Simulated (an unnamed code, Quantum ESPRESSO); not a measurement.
# ZrN (rock salt): bulk modulus from a few volumes

How stiff is rock salt ZrN under hydrostatic load? Each row relaxes cell and atoms at a set pressure. The phase is followed to these pressures whether or not it stays the stable one.

Calculated with Quantum ESPRESSO 7.5, PBEsol, GBRV 1.5 ultrasoft potentials, cutoff 680 eV, Fermi–Dirac smearing 0.05 eV, k-mesh 16×16×16, no spin polarisation, no spin-orbit coupling.

Reference cell, relaxed at zero pressure with PBEsol (Fm-3m): a = 3.2182 Å, b = 3.2182 Å, c = 3.2182 Å, α = 60.00°, β = 60.00°, γ = 60.00°.

```csv
atom,x,y,z
Zr,0.0000,0.0000,0.0000
N,0.5000,0.5000,0.5000
```

```csv
V (Å³/atom),V/V0,P (GPa),E − E0 (meV/atom)
11.9668,1.0155,−4.005,2.2
11.5748,0.9823,5.005,3.4
11.2072,0.9511,15.026,26.3
11.0446,0.9373,20.016,44.1
10.7507,0.9123,30.024,90.0
```

V0 = 11.7837 Å³ an atom, where the residual pressure P0 is +0.001 GPa. **Question.** Fit the Birch–Murnaghan law and give the pressure and the energy at V = 11.3839 Å³ an atom, a row left out above.

With the Eulerian strain f = ½[(V0/V)^(2/3) − 1] and F = (P − P0)/[3f(1 + 2f)^(5/2)], the third-order law is the line F = B0 + (3/2) B0 (B′ − 4) f.

| f | F (GPa) |
| --- | --- |
| 0.03154 | 272.34 |
| 0.02206 | 271.42 |
| 0.01700 | 270.93 |
| 0.00600 | 269.93 |
| −0.00511 | 267.95 |

A straight line through the 5 rows: the means are 0.0143 for f and 270.51 for F, Σ(Δx)² = 0.0008104 and ΣΔxΔy = 0.09425, so the slope is 0.09425/0.0008104 = 116.3 and the intercept 270.51 − (116.3)(0.0143) = 268.85.

Hence B0 = 268.9 GPa and B′ = 4 + (116.3)/(1.5 × 268.9) = 4.29. For the withheld volume f = 0.01164, F = 270.20 GPa and P = 9.99 GPa. The run itself gives 10.00 GPa, so the estimate misses by 0.01 GPa, a rounding's worth.

Integrating the same law gives E − E0 = (9/2) B0 V0 f²[1 + (B′ − 4) f] + P0(V0 − V), with 1 GPa Å³ = 6.2415 meV: 12.1 meV an atom. The run itself gives 12.4 meV, so the estimate misses by 0.3 meV; the fitted rows themselves lie up to 0.7 meV off the law.

The same fit over all rows at other levels or in other programs gives B0 = 269 GPa with PBEsol (unnamed code).

Measured cost of this study's runs, whether or not they are used above (cell relaxation, PBEsol, ZrN, 2 atoms, k-mesh 16×16×16), on shared hosts:

| program | cutoff | hardware | runs | wall time |
| --- | --- | --- | --- | --- |
| unnamed code | 600 eV | 4 threads of Arm Neoverse V2 | 8 | 2 to 5.7 s each |

[Logs are printed without paths, hosts, clocks, repeated set-up lines and the standing remarks that a program may print on its own settings, such as how far it seeks lower states.]
